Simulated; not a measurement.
**2H-TiBr2 monolayer in a perpendicular field**

Wanted: the out-of-plane response of the 2H-TiBr2 monolayer. A positive field points along +c.

Main program and level: unnamed code; plane-wave DFT, PBE-D3(BJ), built-in PAW (set soft_1); PAW set soft_1.

### Step 1. The starting structure

The cell holds 3 atoms: 2 Br and 1 Ti. Cell: a = 3.614 Å, b = 3.614 Å, c = 38.152 Å, α = 90.0°, β = 90.0°, γ = 120.0°. Vacuum lies along c.

Structure file:

```cif
data_structure
_symmetry_space_group_name_H-M 'P 1'
_symmetry_Int_Tables_number 1
_cell_length_a 3.6142
_cell_length_b 3.6142
_cell_length_c 38.1516
_cell_angle_alpha 90.000
_cell_angle_beta 90.000
_cell_angle_gamma 120.000
_cell_volume 431.58
loop_
_atom_site_label
_atom_site_type_symbol
_atom_site_fract_x
_atom_site_fract_y
_atom_site_fract_z
_atom_site_occupancy
Br1 Br 0.33333 0.66667 0.45345 1
Ti2 Ti 0.00000 0.00000 0.50000 1
Br3 Br 0.33333 0.66667 0.54655 1
```

### Step 2. Relaxing the slab

The starting cell is a guess, so the in-plane lattice and the atoms are relaxed first, with the slab cut off from its images along the normal.

Input file input.yaml:

```yaml
crystal:
  lattice:
    - [3.61416, 0.0, 0.0]
    - [-1.80708, 3.1299543733, 0.0]
    - [0.0, 0.0, 38.151647035]
  atoms:
    - { symbol: Br, position: [0.3333333333, 0.6666666667, 0.4534535556] }
    - { symbol: Ti, position: [0.0, 0.0, 0.5] }
    - { symbol: Br, position: [0.3333333333, 0.6666666667, 0.5465464444] }
  periodic: [true, true, false]
kpoints:
  mp_grid: { grid: [12, 12, 1] }
hamiltonian:
  xc: pbe
  dispersion: d3bj
  pseudopotentials: { kind: paw, paw: { folder: soft_1 } }
scf:
  occupations: { method: fermi_dirac, width: 0.05 }
  convergence: { dr2_threshold: 1.0e-09 }
relax:
  f_tol: 0.004
  max_steps: 90
  cell: {}
output:
  write_potential: true
  write_density: true
  volumetric_format: npy
```

Command:

```bash
$ dft run input.yaml --threads 2 --pin off --max-ram 3072MiB --backend cpu --events-out ev --progress --plain --runs-dir out
```

Numbers of over 12 decimals in the logs are rounded to 6 here.

Output:

```text
Warning: relax.cell: scf.convergence.dr2_threshold = 1e-9 eV is looser than the 1.6335675269e-10 eV advised for a relaxation that steers and ends on the stress (1e-10 eV for each atom of the cell: 3, times the square of relax.cell.stress_2d_tol = 0.05 N/m over 13.6 Å (the atoms' height at the walk's start and 5 Å past either face), 3.690e-2 GPa, over a crystal's default 0.05). What an SCF threshold leaves in a stress goes as its square root, and in the free energy as the threshold itself, and one threshold admits the most on a small cell: [figures from the program's tests cut] Set scf.convergence.dr2_threshold to 1.6335675269e-10 eV or tighter. [rest of the remark cut]
Engine: dft, aarch64-unknown-linux-gnu
Pseudopotentials: kind: paw
Pseudopotential: Br, paw, valence charge 7, recommended cutoff 420 eV (normal), soft_1/Br.paw
Pseudopotential: Ti, paw, valence charge 12, recommended cutoff 420 eV (normal), soft_1/Ti.paw
Functional definition: PBE
  parameter kappa = 0.804
  parameter beta = 0.066725
  exchange = pbe_x(kappa = kappa, mu = beta*pi^2/3)
  correlation = pbe_c(beta = beta)
Crystal: 3 atoms, lattice volume = 431.577 Å³
Basis set: ecut = 420 eV, 8323 PW (Γ), exchange–correlation on 50×50×512 points (8 copies of the dense FFT grid, shifted against one another)
Bands: 17, of which v1, the nominal top of the filled ones, is band 13 counted from 1 (12 counted from 0)
Symmetry: 12 space group operations
Space group: P-6m2 (ITA 187), of the structure as read, at distance tolerance 7.6e-5 Å
k-points: 19 of 144 (time reversal used)
Non-local potential: Br, projectors of the file, l = 0: 2, l = 1: 2, l = 2: 2
Non-local potential: Ti, projectors of the file, l = 0: 3, l = 1: 2, l = 2: 3, l = 3: 1
PAW form: soft (Blöchl's): semilocal exchange-correlation on the pseudo side does not see the compensation charge
PAW one-centre angular grid: Br, 110 points (default); XC on 64 Gauss nodes
PAW one-centre angular grid: Ti, 590 points (default); XC on 64 Gauss nodes
Initial density: superposition of atomic densities (neutral atoms: chi_scale 0, normalization atom)
Initial wavefunctions: pseudopotential atomic-orbital guess
Functional: x = pbe(κ = 0.804, μ = 0.219515), c = pbe(β = 0.066725)
iter 1 solved again at ethr=2.83e-3 eV; its pass at ethr=3.10e-3 eV (dr2=7.36e-1 eV) is discarded
SCF iter   1: F=—  HF=-8070.126731 eV  |F-HF|=—  |Δ(HF+E_count)|=         —  Δρ=1.00e-2  dr2=7.41e-1  ethr=2.83e-3  ⟨swp⟩=1.0  Hψ=3033  notcnv=0
preconditioner: auto → Resta (q_TF=auto, 1.708 Å⁻¹)  ε∞=2.0  [insulator: Δε(μ)=0.766 eV  Ē_g=7.764 eV  σ=0.050 eV  W_gap=1.00  n_scr=20 (ndim 8)  ℏωp=7.6 eV  f_vac=0.796  D(μ)=0.00/eV (n_scr^D=0)  ε∞_Penn≈2.0  vacuum switching on, ρ_ref=4.4e-3 e/Å³]
SCF iter   2: F=—  HF=-8069.979885 eV  |F-HF|=—  |Δ(HF+E_count)|=   1.47e-1  Δρ=5.81e-3  dr2=1.16e-1  ethr=2.83e-3  ⟨swp⟩=2.0  Hψ=532  notcnv=0
SCF iter   3: F=—  HF=-8069.985715 eV  |F-HF|=—  |Δ(HF+E_count)|=   5.83e-3  Δρ=3.92e-3  dr2=1.13e-1  ethr=4.47e-4  ⟨swp⟩=4.0  Hψ=962  notcnv=0
SCF iter   4: F=—  HF=-8069.971053 eV  |F-HF|=—  |Δ(HF+E_count)|=   1.47e-2  Δρ=1.66e-3  dr2=1.22e-2  ethr=4.35e-4  ⟨swp⟩=2.3  Hψ=549  notcnv=0
SCF iter   5: F=—  HF=-8069.970528 eV  |F-HF|=—  |Δ(HF+E_count)|=   5.25e-4  Δρ=3.30e-4  dr2=3.79e-4  ethr=4.70e-5  ⟨swp⟩=2.4  Hψ=685  notcnv=0
SCF iter   6: F=—  HF=-8069.970658 eV  |F-HF|=—  |Δ(HF+E_count)|=   1.30e-4  Δρ=7.30e-5  dr2=1.51e-5  ethr=1.46e-6  ⟨swp⟩=3.2  Hψ=643  notcnv=0
SCF iter   7: F=—  HF=-8069.970692 eV  |F-HF|=—  |Δ(HF+E_count)|=   3.37e-5  Δρ=1.23e-5  dr2=4.54e-7  ethr=5.81e-8  ⟨swp⟩=2.8  Hψ=647  notcnv=0
SCF iter   8: F=—  HF=-8069.970774 eV  |F-HF|=—  |Δ(HF+E_count)|=   8.26e-5  Δρ=2.33e-6  dr2=1.36e-8  ethr=1.75e-9  ⟨swp⟩=3.0  Hψ=644  notcnv=0
SCF iter   9: F=-8069.970774 eV  HF=-8069.970774 eV  |F-HF|=4.94e-10  |Δ(HF+E_count)|=   5.49e-9  Δρ=5.23e-7  dr2=7.71e-10  ethr=3.85e-12  ⟨swp⟩=9.9  Hψ=2858  notcnv=0
SCF 1 converged in 9 iterations: F = -8069.970774 eV  dr2 = 7.71e-10
  greatest PAW one-centre occupation: 0.999 electrons in one spin orbital (limit 2), on the Ti atom at site 1 (counted from 0), in its partial waves of l = 0
relax step   1: F+E_penalty+E_count = -8069.97077420 eV  Δ(F+E_penalty+E_count) = +0.000e0 eV  max|allowed force component| = 9.673e-1 eV/Å  Δτ_max = 0.0000 Å  P = -5.044 N/m  Ω = 431.577 Å³  fix = [c, alpha, beta]  reactions: c -0.000 N/m  (9 SCF iters, accepted)
Crystal: 3 atoms, lattice volume = 415.571 Å³
Basis set: ecut = 420 eV, 8029 PW (Γ), exchange–correlation on 50×50×512 points (8 copies of the dense FFT grid, shifted against one another)
Initial density: handed on by an earlier stage of this run
Initial wavefunctions: those handed on with the density
iter 1 solved again at ethr=1.72e-3 eV; its pass at ethr=3.10e-3 eV (dr2=4.47e-1 eV) is discarded
SCF iter   1: F=—  HF=-8070.209074 eV  |F-HF|=—  |Δ(HF+E_count)|=         —  Δρ=6.54e-3  dr2=4.51e-1  ethr=1.72e-3  ⟨swp⟩=1.4  Hψ=2932  notcnv=0
preconditioner: auto → Resta (q_TF=auto, 1.719 Å⁻¹)  ε∞=1.9  [insulator: Δε(μ)=0.592 eV  Ē_g=8.215 eV  σ=0.050 eV  W_gap=0.99  n_scr=20 (ndim 8)  ℏωp=7.7 eV  f_vac=0.811  D(μ)=0.00/eV (n_scr^D=0)  ε∞_Penn≈1.9  vacuum switching on, ρ_ref=4.9e-3 e/Å³]
SCF iter   2: F=—  HF=-8070.202393 eV  |F-HF|=—  |Δ(HF+E_count)|=   6.68e-3  Δρ=6.82e-3  dr2=3.57e-1  ethr=1.72e-3  ⟨swp⟩=3.2  Hψ=695  notcnv=0
SCF iter   3: F=—  HF=-8070.132581 eV  |F-HF|=—  |Δ(HF+E_count)|=   6.98e-2  Δρ=1.44e-3  dr2=6.26e-3  ethr=1.37e-3  ⟨swp⟩=2.5  Hψ=635  notcnv=0
SCF iter   4: F=—  HF=-8070.134135 eV  |F-HF|=—  |Δ(HF+E_count)|=   1.55e-3  Δρ=8.96e-4  dr2=5.89e-3  ethr=2.41e-5  ⟨swp⟩=3.0  Hψ=750  notcnv=0
SCF iter   5: F=—  HF=-8070.133126 eV  |F-HF|=—  |Δ(HF+E_count)|=   1.01e-3  Δρ=1.90e-4  dr2=1.08e-4  ethr=2.26e-5  ⟨swp⟩=2.6  Hψ=540  notcnv=0
SCF iter   6: F=—  HF=-8070.133126 eV  |F-HF|=—  |Δ(HF+E_count)|=   5.25e-7  Δρ=1.02e-4  dr2=4.41e-5  ethr=4.16e-7  ⟨swp⟩=3.3  Hψ=697  notcnv=0
SCF iter   7: F=—  HF=-8070.133169 eV  |F-HF|=—  |Δ(HF+E_count)|=   4.30e-5  Δρ=3.85e-5  dr2=5.80e-6  ethr=1.70e-7  ⟨swp⟩=2.4  Hψ=426  notcnv=0
SCF iter   8: F=—  HF=-8070.133170 eV  |F-HF|=—  |Δ(HF+E_count)|=   1.32e-6  Δρ=2.92e-6  dr2=3.81e-8  ethr=2.23e-8  ⟨swp⟩=2.3  Hψ=584  notcnv=0
SCF iter   9: F=—  HF=-8070.133261 eV  |F-HF|=—  |Δ(HF+E_count)|=   9.08e-5  Δρ=1.08e-6  dr2=1.02e-8  ethr=1.47e-10  ⟨swp⟩=3.7  Hψ=693  notcnv=0
SCF iter  10: F=-8070.133261 eV  HF=-8070.133261 eV  |F-HF|=1.99e-10  |Δ(HF+E_count)|=  2.95e-10  Δρ=2.27e-7  dr2=3.21e-10  ethr=3.85e-12  ⟨swp⟩=10.0  Hψ=2749  notcnv=0
SCF 2 converged in 10 iterations: F = -8070.133261 eV  dr2 = 3.21e-10
[...]
SCF iter   1: F=—  HF=-8070.265344 eV  |F-HF|=—  |Δ(HF+E_count)|=         —  Δρ=2.63e-3  dr2=3.35e-2  ethr=1.24e-4  ⟨swp⟩=2.7  Hψ=2883  notcnv=0
preconditioner: auto → Resta (q_TF=auto, 1.733 Å⁻¹)  ε∞=1.9  [insulator: Δε(μ)=0.855 eV  Ē_g=8.525 eV  σ=0.050 eV  W_gap=1.00  n_scr=20 (ndim 8)  ℏωp=7.9 eV  f_vac=0.803  D(μ)=0.00/eV (n_scr^D=0)  ε∞_Penn≈1.9  vacuum switching on, ρ_ref=5.3e-3 e/Å³]
SCF iter   2: F=—  HF=-8070.262335 eV  |F-HF|=—  |Δ(HF+E_count)|=   3.01e-3  Δρ=1.78e-3  dr2=2.29e-2  ethr=1.24e-4  ⟨swp⟩=2.7  Hψ=684  notcnv=0
SCF iter   3: F=—  HF=-8070.258857 eV  |F-HF|=—  |Δ(HF+E_count)|=   3.48e-3  Δρ=8.31e-4  dr2=3.21e-3  ethr=8.80e-5  ⟨swp⟩=3.1  Hψ=770  notcnv=0
SCF iter   4: F=—  HF=-8070.258427 eV  |F-HF|=—  |Δ(HF+E_count)|=   4.30e-4  Δρ=2.82e-4  dr2=2.89e-4  ethr=1.23e-5  ⟨swp⟩=2.2  Hψ=478  notcnv=0
SCF iter   5: F=—  HF=-8070.258409 eV  |F-HF|=—  |Δ(HF+E_count)|=   1.70e-5  Δρ=5.27e-5  dr2=8.09e-6  ethr=1.11e-6  ⟨swp⟩=3.1  Hψ=583  notcnv=0
SCF iter   6: F=—  HF=-8070.258469 eV  |F-HF|=—  |Δ(HF+E_count)|=   5.94e-5  Δρ=1.77e-5  dr2=2.11e-6  ethr=3.11e-8  ⟨swp⟩=2.9  Hψ=671  notcnv=0
SCF iter   7: F=—  HF=-8070.258554 eV  |F-HF|=—  |Δ(HF+E_count)|=   8.48e-5  Δρ=5.03e-6  dr2=1.44e-7  ethr=8.13e-9  ⟨swp⟩=2.5  Hψ=536  notcnv=0
SCF iter   8: F=-8070.258554 eV  HF=-8070.258554 eV  |F-HF|=2.48e-10  |Δ(HF+E_count)|=   3.84e-8  Δρ=5.55e-7  dr2=9.11e-10  ethr=3.85e-12  ⟨swp⟩=11.4  Hψ=3155  notcnv=0
SCF 3 converged in 8 iterations: F = -8070.258554 eV  dr2 = 9.11e-10
relax step   3: F+E_penalty+E_count = -8070.25855364 eV  Δ(F+E_penalty+E_count) = -1.253e-1 eV  max|allowed force component| = 4.882e-2 eV/Å  Δτ_max = 0.1049 Å  P = -1.138 N/m  Ω = 396.442 Å³  energy of the carried Pulay correction = +4.210e-4 eV  fix = [c, alpha, beta]  reactions: c -0.000 N/m  (8 SCF iters, accepted)
[...]
relax step   4: F+E_penalty+E_count = -8070.26730617 eV  Δ(F+E_penalty+E_count) = -8.753e-3 eV  max|allowed force component| = 4.846e-3 eV/Å  Δτ_max = 0.0067 Å  P = +0.129 N/m  Ω = 385.961 Å³  energy of the carried Pulay correction = +5.536e-4 eV  fix = [c, alpha, beta]  reactions: c +0.000 N/m  (8 SCF iters, accepted)
[...]
relax step   5: F+E_penalty+E_count = -8070.26739526 eV  Δ(F+E_penalty+E_count) = -8.909e-5 eV  max|allowed force component| = 4.516e-4 eV/Å  Δτ_max = 0.0007 Å  P = -0.007 N/m  Ω = 387.018 Å³  energy of the carried Pulay correction = +5.401e-4 eV  fix = [c, alpha, beta]  reactions: c -0.000 N/m  (7 SCF iters, accepted)
Basis set: ecut = 420 eV, 7543 PW (Γ), exchange–correlation on 48×48×512 points (8 copies of the dense FFT grid, shifted against one another)
Initial wavefunctions: pseudopotential atomic-orbital guess (no wavefunctions were taken with the density)
iter 1 solved again at ethr=1.62e-7 eV; its pass at ethr=3.10e-3 eV (dr2=4.21e-5 eV) is discarded
SCF iter   1: F=—  HF=-8070.266471 eV  |F-HF|=—  |Δ(HF+E_count)|=         —  Δρ=3.31e-5  dr2=5.07e-7  ethr=1.62e-7  ⟨swp⟩=6.2  Hψ=4339  notcnv=0
preconditioner: auto → Resta (q_TF=auto, 1.740 Å⁻¹)  ε∞=1.9  [insulator: Δε(μ)=0.814 eV  Ē_g=8.517 eV  σ=0.050 eV  W_gap=1.00  n_scr=20 (ndim 8)  ℏωp=8.0 eV  f_vac=0.803  D(μ)=0.00/eV (n_scr^D=0)  ε∞_Penn≈1.9  vacuum switching on, ρ_ref=5.3e-3 e/Å³]
SCF iter   2: F=—  HF=-8070.266536 eV  |F-HF|=—  |Δ(HF+E_count)|=   6.54e-5  Δρ=1.75e-5  dr2=2.30e-7  ethr=1.95e-9  ⟨swp⟩=3.4  Hψ=746  notcnv=0
SCF iter   3: F=—  HF=-8070.266537 eV  |F-HF|=—  |Δ(HF+E_count)|=   8.65e-7  Δρ=9.55e-6  dr2=5.75e-7  ethr=8.84e-10  ⟨swp⟩=3.1  Hψ=684  notcnv=0
SCF iter   4: F=—  HF=-8070.266537 eV  |F-HF|=—  |Δ(HF+E_count)|=   1.01e-7  Δρ=1.85e-6  dr2=1.78e-8  ethr=8.84e-10  ⟨swp⟩=2.2  Hψ=562  notcnv=0
SCF iter   5: F=-8070.266537 eV  HF=-8070.266537 eV  |F-HF|=1.82e-9  |Δ(HF+E_count)|=   1.80e-9  Δρ=6.28e-7  dr2=5.88e-10  ethr=3.85e-12  ⟨swp⟩=12.2  Hψ=3012  notcnv=0
SCF 6 converged in 5 iterations: F = -8070.266537 eV  dr2 = 5.88e-10
relax step   6: F+E_penalty+E_count = -8070.26653713 eV  Δ(F+E_penalty+E_count) = +8.581e-4 eV  max|allowed force component| = 1.007e-4 eV/Å  Δτ_max = 0.0000 Å  P = +0.001 N/m  Ω = 387.018 Å³  fix = [c, alpha, beta]  reactions: c +0.000 N/m  stress off target by 7.43e-4 N/m on what of the cell is left free  SCF on the basis re-selected at this cell (its energy is not comparable with the rows above)  (5 SCF iters)
basis re-selected at this cell: Δ(F+E_penalty+E_count) = +8.581e-4 eV, ΔP = +0.007 N/m vs the last step (what re-selecting the basis moved, of the pressure what is left beyond the Pulay correction that the steps carried, after the strain that the cell walked since its last selection, with what the two solves' SCF thresholds leave and, on support functions, any second-order correction that the steps lacked; it is no measure of the basis error at this ecutwfc). The dense FFT grid was sized anew with the basis: this SCF ran on 24×24×256 points, the steps before it on 25×25×256, so part of this shift can come from that change (see relax.cell in the input reference). [rest of the remark cut]
WARN: The output density's exchange-correlation potential varies sharply where the density is thin. Do not read a vacuum level from v_tot or v_xc, or from such a field of the output density. On a cell that repeats whose density bears no net charge and no dipole along the vacuum's axis use v_es (v_loc + v_h of the components); under efield.dipole_correction with no amplitude use v_es + v_field, which holds any externa [...]
SCF converged after 5 iterations
Free energy (F): -8070.266537 eV
Harris-Foulkes:  -8070.266537 eV  (|F-HF|=1.82e-9)
Internal energy: -8070.266506 eV  (E = F + TS)
E sigma→0 (E₀):  -8070.266521 eV
Entropy (-TS):   -0.000032 eV (-0.011 meV/atom)
Fermi energy:    -3.493982 eV
--- Per-component energies (eV) ---
  E_band       = -545.069941
  E_kinetic    = 545.387102
  E_local      = -49566.935010  (includes V_loc(G=0)·N_el)
  E_nonlocal   = 165.103647
  E_hartree    = 24429.430458
  E_xc         = -510.495630
  E_vxc        = -364.077921  (∫ρ·V_xc dr)
  E_paw        = -5669.495234  (= ΣΔE_a)
  E_vpaw       = -183.408575  (= ΣTr[D̂ρ^β])
  E_aug_tail   = -0.000083  (compensation charges beyond the density's cutoff)
  E_ewald      = 22537.572434
  E_disp       = -0.834189  (pairwise vdW)
  E_smearing   = -0.000032  (= −TS)
  E_closure    = 0.000000  (closes the sum)
  Σ components = -8070.266537   (vs F -8070.266537, Δ=0.00e0)
--- Forces (eV/Å), atoms counted from 1 ---
  atom   1  Br     0.00000000    -0.00000000    -0.00010068
  atom   2  Ti     0.00000000     0.00000000     0.00000000
  atom   3  Br     0.00000000    -0.00000000     0.00010068
  max |Σ_I F_I| component: 1.85e-17 eV/Å
--- 2D stress c σ (N/m, compression-positive) ---
        0.000743       0.000000      -0.000000
        0.000000       0.000743       0.000000
       -0.000000       0.000000       0.000000
  P = ½ c Tr σ = 0.0007 N/m
--- Band table (eV; the first three rows and the last of 19) ---
  k-point 0: bands = [... 9 lower, -7.1917, -6.7792, -6.7792, -4.1443, -2.8299, -2.8299, -2.6806, -2.6806]
  k-point 1: bands = [... 9 lower, -7.2074, -7.0558, -6.8879, -4.1544, -2.9145, -2.8309, -2.7222, -2.5917]
  k-point 2: bands = [... 9 lower, -7.6859, -7.2554, -7.1573, -4.2406, -2.9937, -2.8066, -2.7084, -2.3837]
  k-point 18: bands = [... 9 lower, -9.3104, -9.2023, -7.9157, -3.8418, -2.7902, -2.3171, -2.0271, -1.6057]
  the weakly bound empty levels are not read free of the cell's end (no_gap_told)
--- Relaxed structure (5 steps of the walk, 5 accepted, 1 SCFs on fresh bases) ---
  F+E_penalty+E_count = -8070.26653713 eV   max|allowed force component| = 1.007e-4 eV/Å   (the final SCF, on the basis selected at the relaxed cell)
  cell:  # Å, volume = 387.0181 Å³
    - [3.422502, 0, 0]
    - [-1.711251, 2.963973, 0]
    - [0, 0, 38.151647035]
  atoms:
    - { symbol: Br, position: [0.333333, 0.666667, 0.455621] }
    - { symbol: Ti, position: [0, -2.878355989888596e-17, 0.500000] }
    - { symbol: Br, position: [0.333333, 0.666667, 0.544379] }
```

It took 42 s on 2 threads of Arm Neoverse V1, shared host; peak memory 0.59 GiB.

Relaxation path:

| step | energy less that of the first step (eV) | largest force component (eV/Å) | volume (Å³) |
| --- | --- | --- | --- |
| 1 | 0.0000 | 0.9673 | 431.58 |
| 2 | -0.1625 | 0.8293 | 415.57 |
| 3 | -0.2878 | 0.0488 | 396.44 |
| 4 | -0.2965 | 0.0048 | 385.96 |
| 5 | -0.2966 | 0.0005 | 387.02 |
| 6* | -0.2958 | 0.0001 | 387.02 |

Relaxation steps marked * repeat the geometry before them on a plane-wave basis chosen anew for their cell, so energy and pressure can jump there.

The run keeps the 12 symmetry operations that it works with, so distortions that break them were not tested.

| cell as run | before | after | change |
| --- | --- | --- | --- |
| a (Å) | 3.614 | 3.423 | -5.3 % |
| b (Å) | 3.614 | 3.423 | -5.3 % |

The atoms that moved most (Å, along periodic axes as changes of fractional coordinates times the final cell, across vacuum about the mean position):

| atom | dx | dy | dz | length |
| --- | --- | --- | --- | --- |
| Br3 | 0.000 | 0.000 | -0.083 | 0.083 |
| Br1 | 0.000 | 0.000 | 0.083 | 0.083 |

Final coordinates:

```xyz
3
Lattice="3.4225 0.0000 0.0000 -1.7113 2.9640 0.0000 0.0000 0.0000 38.1516" Properties=species:S:1:pos:R:3
Br    0.0000    1.9760   17.3827
Ti    0.0000    0.0000   19.0758
Br    0.0000    1.9760   20.7689
```

The lattice constant a goes from 3.614 to 3.423 Å.

(Part 1 of 2 ends here.)

[Logs are printed without paths, hosts, clocks, repeated set-up lines and the standing remarks that a program may print on its own settings, such as how far it seeks lower states.]

[Hosts, paths, dates, database ids (printed as entryN), source tags and the programs' standing remarks are cut or masked in the printed files.]

[Maps of the electrostatic potential energy from the program leave out the sawtooth potential of an applied field or a dipole correction, so their vacuum need not be flat; planar profiles and work functions include it.]
